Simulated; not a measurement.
# Random alloy of the zinc-blende GaAs-InAs line, x = 0.625 (64 atoms) under strain

Aim: relax random alloy of the zinc-blende GaAs-InAs line, x = 0.625 (64 atoms), then change its volume and shape to read moduli from the stress.

Calculated with an electronic-structure code; Kohn-Sham DFT, PBE, PAW (set soft_2), plane waves.

## (1) The starting structure

The cell holds 64 atoms: 12 Ga, 32 As and 20 In. Cell: a = 12.050 Å, b = 12.050 Å, c = 12.050 Å, α = 90.0°, β = 90.0°, γ = 90.0°. It derives from GaAs and InAs. Zinc-blende GaAs-InAs: 64 atoms, 20 of 32 Ga sites given to In at random, cell and internal coordinates interpolated linearly between the end members (Vegard's rule); not relaxed, displaced by a Gaussian of 0.02 Å. Lattice constants are starting values near those of PBE.

Limits known from the start: The Brillouin zone is sampled at Γ only.

## (2) Single point at the start

The forces at the start show how far the geometry lies from a minimum of this functional.

input.yaml reads:

```yaml
crystal:
  lattice:
    - [12.05, 0.0, 0.0]
    - [0.0, 12.05, 0.0]
    - [0.0, 0.0, 12.05]
  atoms:
    - { symbol: Ga, position: [0.0027, 0.99898, 0.99912] }
    - { symbol: As, position: [0.12322, 0.12644, 0.12118] }
    - { symbol: In, position: [0.0029, 0.24874, 0.25053] }
    - { symbol: As, position: [0.12459, 0.37743, 0.37158] }
    - { symbol: In, position: [0.24946, 0.99936, 0.25188] }
    - { symbol: As, position: [0.37317, 0.12471, 0.37354] }
    - { symbol: In, position: [0.25007, 0.25097, 0.99817] }
    - { symbol: As, position: [0.3769, 0.3765, 0.12583] }
    - { symbol: In, position: [0.0015, 0.99887, 0.4998] }
    - { symbol: As, position: [0.12345, 0.12456, 0.62588] }
    - { symbol: Ga, position: [0.99885, 0.24934, 0.74886] }
    - { symbol: As, position: [0.1236, 0.37389, 0.87498] }
    - { symbol: In, position: [0.24815, 0.00039, 0.75275] }
    - { symbol: As, position: [0.37623, 0.12468, 0.87353] }
    - { symbol: In, position: [0.24876, 0.25281, 0.50008] }
    - { symbol: As, position: [0.37394, 0.37532, 0.62849] }
    - { symbol: Ga, position: [0.0002, 0.50102, 0.0005] }
    - { symbol: As, position: [0.12442, 0.6231, 0.12442] }
    - { symbol: Ga, position: [0.99965, 0.75097, 0.25139] }
    - { symbol: As, position: [0.12655, 0.87547, 0.37647] }
    - { symbol: In, position: [0.24875, 0.50208, 0.25085] }
    - { symbol: As, position: [0.37451, 0.62581, 0.37487] }
    - { symbol: In, position: [0.25188, 0.75252, 0.00363] }
    - { symbol: As, position: [0.37268, 0.8726, 0.12416] }
    - { symbol: In, position: [0.00027, 0.50145, 0.50052] }
    - { symbol: As, position: [0.12164, 0.62449, 0.62637] }
    - { symbol: In, position: [0.00038, 0.75126, 0.74963] }
    - { symbol: As, position: [0.12467, 0.87531, 0.87568] }
    - { symbol: In, position: [0.25033, 0.5002, 0.74889] }
    - { symbol: As, position: [0.37563, 0.6252, 0.87687] }
    - { symbol: Ga, position: [0.25199, 0.75031, 0.49938] }
    - { symbol: As, position: [0.37394, 0.8757, 0.62513] }
    - { symbol: Ga, position: [0.49943, 7.0e-05, 0.99897] }
    - { symbol: As, position: [0.62616, 0.12426, 0.12703] }
    - { symbol: In, position: [0.50067, 0.25099, 0.24818] }
    - { symbol: As, position: [0.62528, 0.37623, 0.37342] }
    - { symbol: In, position: [0.74956, 5.0e-05, 0.24772] }
    - { symbol: As, position: [0.87552, 0.1264, 0.37357] }
    - { symbol: In, position: [0.75058, 0.24782, 0.99994] }
    - { symbol: As, position: [0.87232, 0.37686, 0.12568] }
    - { symbol: In, position: [0.49996, 0.99871, 0.50211] }
    - { symbol: As, position: [0.62826, 0.12192, 0.62705] }
    - { symbol: In, position: [0.5027, 0.25056, 0.74801] }
    - { symbol: As, position: [0.62643, 0.3747, 0.874] }
    - { symbol: Ga, position: [0.74796, 0.00091, 0.75132] }
    - { symbol: As, position: [0.87397, 0.12586, 0.8731] }
    - { symbol: In, position: [0.75133, 0.25008, 0.49969] }
    - { symbol: As, position: [0.87483, 0.37644, 0.62625] }
    - { symbol: In, position: [0.50088, 0.50023, 0.00013] }
    - { symbol: As, position: [0.62603, 0.62539, 0.12613] }
    - { symbol: Ga, position: [0.49949, 0.74596, 0.25172] }
    - { symbol: As, position: [0.62863, 0.87573, 0.37483] }
    - { symbol: Ga, position: [0.74977, 0.4998, 0.25003] }
    - { symbol: As, position: [0.87314, 0.62414, 0.37335] }
    - { symbol: Ga, position: [0.75041, 0.74951, 0.00082] }
    - { symbol: As, position: [0.87471, 0.87664, 0.12535] }
    - { symbol: In, position: [0.50364, 0.49685, 0.49893] }
    - { symbol: As, position: [0.6265, 0.6292, 0.62459] }
    - { symbol: Ga, position: [0.50007, 0.74962, 0.75221] }
    - { symbol: As, position: [0.62452, 0.87613, 0.87447] }
    - { symbol: Ga, position: [0.74789, 0.50052, 0.75084] }
    - { symbol: As, position: [0.87715, 0.62482, 0.87398] }
    - { symbol: In, position: [0.75093, 0.7504, 0.50047] }
    - { symbol: As, position: [0.87488, 0.87693, 0.62561] }
kpoints:
  mp_grid: { grid: [1, 1, 1] }
hamiltonian:
  xc: pbe
scf:
  occupations: { method: gaussian, width: 0.05 }
output:
  forces: true
```

The run is started by

```
$ dft run input.yaml --threads 4 --pin off --max-ram 8192MiB --backend cpu --events-out ev --progress --plain --runs-dir out
```

Numbers of over 12 decimals in the logs are rounded to 6 here.

What it wrote:

```text
Engine: dft, aarch64-unknown-linux-gnu
Pseudopotentials: kind: paw
Pseudopotential: Ga, paw, valence charge 13, recommended cutoff 420 eV (normal), Ga.paw
Pseudopotential: As, paw, valence charge 15, recommended cutoff 420 eV (normal), As.paw
Pseudopotential: In, paw, valence charge 13, recommended cutoff 420 eV (normal), In.paw
[... 5 lines on functional and potentials left out ...]
Crystal: 64 atoms, lattice volume = 1749.690 Å³
Basis set: ecut = 420 eV, 34265 PW (Γ), exchange–correlation on 162×162×162 points (8 copies of the dense FFT grid, shifted against one another)
Bands: 512, of which v1, the nominal top of the filled ones, is band 448 counted from 1 (447 counted from 0)
Symmetry: 1 space group operations
Space group: P1 (ITA 1), of the structure as read, at distance tolerance 1.2e-4 Å
k-points: 1
[... 7 lines on functional and potentials left out ...]
Initial density: superposition of atomic densities (neutral atoms: chi_scale 0, normalization atom), corrected by the library's trained network
Initial wavefunctions: pseudopotential atomic-orbital guess
Functional: x = pbe(κ = 0.804, μ = 0.219515), c = pbe(β = 0.066725)
SCF iter   1: F=—  HF=-312759.690060 eV  |F-HF|=—  |Δ(HF+E_count)|=         —  Δρ=1.17e-3  dr2=5.55e-2  ethr=1.77e-3  ⟨swp⟩=6.0  Hψ=1879  notcnv=0
preconditioner: auto → LDOS  [metal: Δε(μ)=0.028 eV  Ē_g=13.298 eV  σ=0.050 eV  W_gap=0.30  n_scr=436 (ndim 8)  ℏωp=21.3 eV  f_vac=0.115  D(μ)=56.81/eV (n_scr^D=436)  β→1.0]
SCF iter   2: F=—  HF=-312759.650523 eV  |F-HF|=—  |Δ(HF+E_count)|=   3.95e-2  Δρ=7.11e-4  dr2=1.29e-2  ethr=6.19e-6  ⟨swp⟩=2.0  Hψ=1045  notcnv=0  defer=32
SCF iter   3: F=—  HF=-312759.648723 eV  |F-HF|=—  |Δ(HF+E_count)|=   1.80e-3  Δρ=3.93e-4  dr2=5.40e-3  ethr=1.44e-6  ⟨swp⟩=2.0  Hψ=902  notcnv=0  defer=32
SCF iter   4: F=—  HF=-312759.647523 eV  |F-HF|=—  |Δ(HF+E_count)|=   1.20e-3  Δρ=1.93e-4  dr2=2.68e-3  ethr=6.03e-7  ⟨swp⟩=2.0  Hψ=739  notcnv=0  defer=32
SCF iter   5: F=—  HF=-312759.647235 eV  |F-HF|=—  |Δ(HF+E_count)|=   2.88e-4  Δρ=1.22e-4  dr2=1.22e-3  ethr=3.00e-7  ⟨swp⟩=2.0  Hψ=739  notcnv=0  defer=32
SCF iter   6: F=—  HF=-312759.646995 eV  |F-HF|=—  |Δ(HF+E_count)|=   2.39e-4  Δρ=6.11e-5  dr2=3.13e-4  ethr=1.36e-7  ⟨swp⟩=2.0  Hψ=742  notcnv=0  defer=32
SCF iter   7: F=—  HF=-312759.646999 eV  |F-HF|=—  |Δ(HF+E_count)|=   3.22e-6  Δρ=3.09e-5  dr2=4.47e-5  ethr=3.49e-8  ⟨swp⟩=2.0  Hψ=583  notcnv=0  defer=32
SCF iter   8: F=—  HF=-312759.648722 eV  |F-HF|=—  |Δ(HF+E_count)|=   1.72e-3  Δρ=1.22e-5  dr2=8.33e-6  ethr=4.99e-9  ⟨swp⟩=2.0  Hψ=881  notcnv=0  defer=32
SCF iter   9: F=—  HF=-312759.648722 eV  |F-HF|=—  |Δ(HF+E_count)|=   3.83e-7  Δρ=5.66e-6  dr2=3.31e-6  ethr=9.30e-10  ⟨swp⟩=2.0  Hψ=742  notcnv=0  defer=32
SCF iter  10: F=—  HF=-312759.648721 eV  |F-HF|=—  |Δ(HF+E_count)|=   3.45e-7  Δρ=4.03e-6  dr2=1.46e-6  ethr=3.69e-10  ⟨swp⟩=2.0  Hψ=742  notcnv=0  defer=32
SCF iter  11: F=—  HF=-312759.648721 eV  |F-HF|=—  |Δ(HF+E_count)|=   2.09e-7  Δρ=2.56e-6  dr2=4.43e-7  ethr=1.63e-10  ⟨swp⟩=2.0  Hψ=902  notcnv=0  defer=32
SCF iter  12: F=-312759.648721 eV  HF=-312759.648721 eV  |F-HF|=7.25e-8  |Δ(HF+E_count)|=   8.52e-8  Δρ=1.36e-6  dr2=6.80e-8  ethr=1.12e-11  ⟨swp⟩=3.0  Hψ=1705  notcnv=0
SCF 1 converged in 12 iterations: F = -312759.648721 eV  dr2 = 6.80e-8
  greatest PAW one-centre occupation: 0.999 electrons in one spin orbital (limit 2), on the As atom at site 23 (counted from 0), in its partial waves of l = 2
SCF converged after 12 iterations
Free energy (F): -312759.648721 eV
Harris-Foulkes:  -312759.648721 eV  (|F-HF|=7.25e-8)
Internal energy: -312759.574763 eV  (E = F + TS)
E sigma→0 (E₀):  -312759.611742 eV
Entropy (-TS):   -0.073958 eV (-1.156 meV/atom)
Fermi energy:    7.241117 eV
--- Per-component energies (eV) ---
  E_band       = -10554.109345
  E_kinetic    = 9544.902495
  E_local      = -115527.204773  (includes V_loc(G=0)·N_el)
  E_nonlocal   = -9017.243869
  E_hartree    = 56625.199576
  E_xc         = -7655.670742
  E_vxc        = -5198.901167  (∫ρ·V_xc dr)
  E_paw        = -165707.495831  (= ΣΔE_a)
  E_vpaw       = -3606.056254  (= ΣTr[D̂ρ^β])
  E_aug_tail   = -0.000768  (compensation charges beyond the density's cutoff)
  E_ewald      = -81022.060851
  E_smearing   = -0.073958  (= −TS)
  E_closure    = 0.000000  (closes the sum)
  Σ components = -312759.648721   (vs F -312759.648721, Δ=0.00e0)
--- Forces (eV/Å), atoms counted from 1 ---
  atom   1  Ga    -0.27861192     0.07861959    -0.01413400
  atom   2  As    -0.23938300    -0.81082128    -0.31976904
  atom   3  In    -0.34494543     0.19641743    -0.25494064
  atom   4  As    -0.00621083    -0.09087863     0.40894235
  atom   5  In    -0.08790968     0.07888540    -0.44134313
  atom   6  As     0.26352111     0.21759433     0.27025486
  atom   7  In     0.22829391    -0.00190449     0.10385550
  atom   8  As    -0.34172276    -0.00786078    -0.11611674
  atom   9  In    -0.23129231     0.17080626    -0.00126914
  atom  10  As    -0.40150245     0.73580974     0.44260088
  atom  11  Ga     0.00895049     0.04453978     0.07438021
  atom  12  As    -1.10856285     0.19899600    -0.14499759
  atom  13  In     0.12201259    -0.00334764    -0.19659154
  atom  14  As     0.58141195    -0.35805845     0.63150917
[...]
atom  63  In     0.21473028     0.09306752    -0.07816107
  atom  64  As    -0.61767586     0.52523214     0.55357120
  max |Σ_I F_I| component: 9.38e-5 eV/Å
```

Wall time 33 s (4 threads of Arm Neoverse V1, shared host); peak memory 2.6 GiB; 2.2 min of CPU time.

Reading the cycles: dr2 is the Hartree energy of the density residual (eV), the measure of convergence; HF is the Harris–Foulkes estimate of the energy, which meets the free energy F at convergence.

The r.m.s. force at the start is 0.43 eV/Å.

## (3) Cell and atoms relaxed

Cell and atoms are freed together, to release stress as well as forces.

input.yaml reads:

```yaml
crystal:
  lattice:
    - [12.05, 0.0, 0.0]
    - [0.0, 12.05, 0.0]
    - [0.0, 0.0, 12.05]
  atoms:
    [... the 64 atom lines of step 2 ...]
kpoints:
  mp_grid: { grid: [1, 1, 1] }
hamiltonian:
  xc: pbe
scf:
  occupations: { method: gaussian, width: 0.05 }
output:
  forces: true
relax:
  f_tol: 0.05
  max_steps: 150
  cell: {}
```

What it wrote:

```text
[...]
Crystal: 64 atoms, lattice volume = 1749.690 Å³
Basis set: ecut = 420 eV, 34265 PW (Γ), exchange–correlation on 162×162×162 points (8 copies of the dense FFT grid, shifted against one another)
Bands: 538, of which v1, the nominal top of the filled ones, is band 448 counted from 1 (447 counted from 0)
Symmetry: 1 space group operations
[...]
k-points: 1
[...]
SCF iter   1: F=—  HF=-312759.701723 eV  |F-HF|=—  |Δ(HF+E_count)|=         —  Δρ=1.20e-3  dr2=5.74e-2  ethr=1.77e-3  ⟨swp⟩=6.0  Hψ=1937  notcnv=0  defer=2
[...]
SCF iter  12: F=-312759.648721 eV  HF=-312759.648721 eV  |F-HF|=7.64e-8  |Δ(HF+E_count)|=   8.38e-8  Δρ=1.39e-6  dr2=7.66e-8  ethr=1.12e-11  ⟨swp⟩=2.0  Hψ=1850  notcnv=0
SCF 1 converged in 12 iterations: F = -312759.648721 eV  dr2 = 7.66e-8
[...]
relax step   1: F+E_penalty+E_count = -312759.64872100 eV  Δ(F+E_penalty+E_count) = +0.000e0 eV  max|allowed force component| = 1.596e0 eV/Å  Δτ_max = 0.0000 Å  P = +1.529 GPa  Ω = 1749.690 Å³  (12 SCF iters, dr2 threshold 1.00e-7 eV, accepted)
[... from here on, the SCF cycles and remarks between the steps are left out ...]
relax step   2: F+E_penalty+E_count = -312761.94827657 eV  Δ(F+E_penalty+E_count) = -2.300e0 eV  max|allowed force component| = 1.658e-1 eV/Å  Δτ_max = 0.1948 Å  P = -0.782 GPa  Ω = 1806.220 Å³  energy of the carried Pulay correction = -1.115e-2 eV  (10 SCF iters, dr2 threshold 6.40e-6 eV, accepted)
relax step   3: F+E_penalty+E_count = -312762.09073097 eV  Δ(F+E_penalty+E_count) = -1.425e-1 eV  max|allowed force component| = 9.617e-2 eV/Å  Δτ_max = 0.0553 Å  P = -0.060 GPa  Ω = 1779.438 Å³  energy of the carried Pulay correction = -5.910e-3 eV  (8 SCF iters, dr2 threshold 1.72e-6 eV, accepted)
relax step   4: F+E_penalty+E_count = -312761.85272449 eV  Δ(F+E_penalty+E_count) = +2.380e-1 eV  max|allowed force component| = 3.074e-1 eV/Å  Δτ_max = 0.0867 Å  P = +0.117 GPa  Ω = 1769.720 Å³  energy of the carried Pulay correction = -3.991e-3 eV  (8 SCF iters, dr2 threshold 5.78e-7 eV, rejected (line search))
relax step   5: F+E_penalty+E_count = -312762.10534891 eV  Δ(F+E_penalty+E_count) = -1.462e-2 eV  max|allowed force component| = 1.900e-2 eV/Å  Δτ_max = 0.0191 Å  P = -0.002 GPa  Ω = 1777.113 Å³  energy of the carried Pulay correction = -5.452e-3 eV  (12 SCF iters, accepted)
relax step   6: F+E_penalty+E_count = -312762.10100239 eV  Δ(F+E_penalty+E_count) = +4.347e-3 eV  max|allowed force component| = 4.760e-2 eV/Å  Δτ_max = 0.0296 Å  P = -0.016 GPa  Ω = 1777.315 Å³  energy of the carried Pulay correction = -5.492e-3 eV  (9 SCF iters, dr2 threshold 8.11e-9 eV, rejected (line search))
relax step   7: F+E_penalty+E_count = -312762.10774726 eV  Δ(F+E_penalty+E_count) = -2.398e-3 eV  max|allowed force component| = 1.988e-2 eV/Å  Δτ_max = 0.0110 Å  P = -0.012 GPa  Ω = 1777.012 Å³  energy of the carried Pulay correction = -5.432e-3 eV  (9 SCF iters, accepted)
relax step   8: F+E_penalty+E_count = -312762.11234044 eV  Δ(F+E_penalty+E_count) = -4.593e-3 eV  max|allowed force component| = 1.987e-2 eV/Å  Δτ_max = 0.0000 Å  P = -0.013 GPa  Ω = 1777.012 Å³  stress off target by 2.49e-2 GPa  SCF on the basis re-selected at this cell (its energy is not comparable with the rows above)  (6 SCF iters)
basis re-selected at this cell: Δ(F+E_penalty+E_count) = -4.593e-3 eV, ΔP = -0.000 GPa vs the last step (what re-selecting the basis moved, of the pressure what is left beyond the Pulay correction that the steps carried, after the strain that the cell walked since its last selection, [...]
SCF converged after 6 iterations
Free energy (F): -312762.112340 eV
[...]
Internal energy: -312762.100656 eV  (E = F + TS)
E sigma→0 (E₀):  -312762.106498 eV
Entropy (-TS):   -0.011685 eV (-0.183 meV/atom)
Fermi energy:    7.050252 eV
[...]
--- Forces (eV/Å), atoms counted from 1 ---
  atom   1  Ga    -0.00071782     0.00904218    -0.00586475
  atom   2  As     0.00572259    -0.00815011     0.00409017
  atom   3  In    -0.00825465     0.00415700    -0.00403258
  atom   4  As     0.00348411    -0.00481158     0.00536797
  atom   5  In    -0.00215542     0.01148053    -0.00326656
  atom   6  As     0.00739757    -0.01181368     0.00952503
  atom   7  In    -0.00593072     0.01190852    -0.01036757
  atom   8  As     0.00559001    -0.00967921     0.01270917
  atom   9  In    -0.00901071     0.01015217    -0.00119308
  atom  10  As     0.00534595    -0.00951523    -0.00016837
  atom  11  Ga     0.00020661     0.01019781    -0.00383597
  atom  12  As    -0.00396391    -0.00758673     0.00190769
  atom  13  In    -0.00799327     0.01162280    -0.00733996
  atom  14  As     0.00984900    -0.01859775     0.00812177
[...]
atom  63  In    -0.00175455     0.01166176     0.00122706
  atom  64  As     0.00290298    -0.00554958     0.00459507
  max |Σ_I F_I| component: 3.87e-6 eV/Å
--- Stress (GPa, compression-positive) ---
       -0.018454      -0.007308       0.009542
       -0.007308      -0.011300      -0.007409
        0.009542      -0.007409      -0.008658
  P = ⅓ Tr σ = -0.0128 GPa (-0.128 kbar)
--- Relaxed structure (7 steps of the walk, 5 accepted, 1 SCFs on fresh bases) ---
  F+E_penalty+E_count = -312762.11234044 eV   max|allowed force component| = 1.987e-2 eV/Å   (the final SCF, on the basis selected at the relaxed cell)
  cell:  # Å, volume = 1777.0122 Å³
    - [12.103750, 0.051934, -0.068172]
    - [0.051934, 12.138597, 0.053263]
    - [-0.068172, 0.053263, 12.095735]
  atoms:
    - { symbol: Ga, position: [-0.00372452, 0.996090, 0.998874] }
    - { symbol: As, position: [0.115902, 0.116173, 0.117504] }
    - { symbol: In, position: [-0.00183949, 0.249460, 0.246078] }
    - { symbol: As, position: [0.123245, 0.376997, 0.373041] }
[...]
- { symbol: As, position: [0.866143, 0.881212, 0.630530] }
```

The job ended after 4.3 min (4 threads; peak memory 2.7 GiB; 17 min of CPU time).

The relaxation converged after 7 steps, with a largest force component of 0.020 eV/Å.

## (4) Single point at the relaxed geometry

One more single point at the end of the walk gives the fuller output and checks the residual forces.

input.yaml reads:

```yaml
crystal:
  lattice:
    - [12.10375, 0.05193, -0.06817]
    - [0.05193, 12.1386, 0.05326]
    - [-0.06817, 0.05326, 12.09573]
  atoms:
    - { symbol: Ga, position: [0.99628, 0.99609, 0.99887] }
    - { symbol: As, position: [0.1159, 0.11617, 0.1175] }
    - { symbol: In, position: [0.99816, 0.24946, 0.24608] }
    - { symbol: As, position: [0.12325, 0.377, 0.37304] }
    - { symbol: In, position: [0.25043, 0.99249, 0.24888] }
    - { symbol: As, position: [0.37333, 0.12529, 0.37476] }
    [... 52 atom lines left out ...]
    - { symbol: Ga, position: [0.50532, 0.75107, 0.75314] }
    - { symbol: As, position: [0.62767, 0.87363, 0.8757] }
    - { symbol: Ga, position: [0.75314, 0.50177, 0.75587] }
    - { symbol: As, position: [0.86713, 0.62171, 0.88167] }
    - { symbol: In, position: [0.74921, 0.74715, 0.5013] }
    - { symbol: As, position: [0.86614, 0.88121, 0.63053] }
kpoints:
  mp_grid: { grid: [1, 1, 1] }
hamiltonian:
  xc: pbe
scf:
  occupations: { method: gaussian, width: 0.05 }
output:
  forces: true
  stress: true
  populations: true
  dos:
    method: { smearing: { sigma: 0.08 } }
    de: 0.1
    projected: { site_lists: { As: [As], Ga: [Ga], In: [In] } }
  eigenvalues: true
  write_density: true
  write_potential: true
  volumetric_format: npy
```

What it wrote:

```text
[...]
Crystal: 64 atoms, lattice volume = 1777.012 Å³
Basis set: ecut = 420 eV, 34719 PW (Γ), exchange–correlation on 162×180×162 points (8 copies of the dense FFT grid, shifted against one another)
Bands: 538, of which v1, the nominal top of the filled ones, is band 448 counted from 1 (447 counted from 0)
Symmetry: 1 space group operations
[...]
k-points: 1
[...]
SCF iter   1: F=—  HF=-312762.181551 eV  |F-HF|=—  |Δ(HF+E_count)|=         —  Δρ=1.96e-3  dr2=1.07e-1  ethr=1.77e-3  ⟨swp⟩=5.0  Hψ=1783  notcnv=0  defer=68
[...]
SCF iter   8: F=-312762.112341 eV  HF=-312762.112341 eV  |F-HF|=7.39e-9  |Δ(HF+E_count)|=   4.59e-8  Δρ=1.00e-6  dr2=2.05e-8  ethr=1.12e-11  ⟨swp⟩=14.0  Hψ=4632  notcnv=0
SCF 1 converged in 8 iterations: F = -312762.112341 eV  dr2 = 2.05e-8
[...]
SCF converged after 8 iterations
Free energy (F): -312762.112341 eV
[...]
Internal energy: -312762.100657 eV  (E = F + TS)
E sigma→0 (E₀):  -312762.106499 eV
Entropy (-TS):   -0.011684 eV (-0.183 meV/atom)
Fermi energy:    7.050263 eV
[...]
--- Forces (eV/Å), atoms counted from 1 ---
  atom   1  Ga    -0.00142307     0.00880756    -0.00570583
  atom   2  As     0.00589963    -0.00777225     0.00452679
  atom   3  In    -0.00810900     0.00413380    -0.00414369
  atom   4  As     0.00286759    -0.00487688     0.00559461
  atom   5  In    -0.00214061     0.01182875    -0.00310299
  atom   6  As     0.00725774    -0.01193533     0.00963450
  atom   7  In    -0.00619828     0.01165240    -0.01065475
  atom   8  As     0.00609221    -0.00904480     0.01228020
  atom   9  In    -0.00907108     0.01046783    -0.00114190
  atom  10  As     0.00563188    -0.00941775    -0.00074134
  atom  11  Ga     0.00030950     0.00983847    -0.00345681
  atom  12  As    -0.00422198    -0.00780251     0.00239212
  atom  13  In    -0.00815065     0.01145463    -0.00677701
  atom  14  As     0.00947053    -0.01879416     0.00810407
[...]
atom  63  In    -0.00171854     0.01143213     0.00050554
  atom  64  As     0.00297666    -0.00518351     0.00475036
  max |Σ_I F_I| component: 3.96e-5 eV/Å
--- Stress (GPa, compression-positive) ---
       -0.018490      -0.007358       0.009458
       -0.007358      -0.011320      -0.007316
        0.009458      -0.007316      -0.008720
  P = ⅓ Tr σ = -0.0128 GPa (-0.128 kbar)
--- Band table (eV) ---
[...]
--- Löwdin populations: 64 sites ---
  site symbol       q [e]
     0     Ga     12.9268
     1     As     15.2041
     2     In     12.7087
[...]
63     As     15.1962
  spilling = 0.001286 (of n_electrons = 896.000000)
```

It took 43 s on 4 threads; peak memory 2.8 GiB; 2.8 min of CPU time.

The run gave:

| Quantity | Value |
| --- | --- |
| free energy | -312762.1123 eV |
| free energy per atom | -4886.9080 eV/atom |
| SCF cycles | 8 |
| pressure | -0.01284 GPa |
| r.m.s. force component | 0.00748 eV/Å |
| longest force | 0.02407 eV/Å |
| Fermi energy | 7.05 eV |
| levels partly filled by over 2 per cent | 2 |
| spilling of the projection | 0.001286 |

[end of part 1 of 3]

[Logs are printed without paths, hosts, clocks, repeated set-up lines and the standing remarks that a program may print on its own settings, such as how far it seeks lower states.]

[Hosts, paths, dates, database ids (printed as entryN), source tags and the programs' standing remarks are cut or masked in the printed files.]
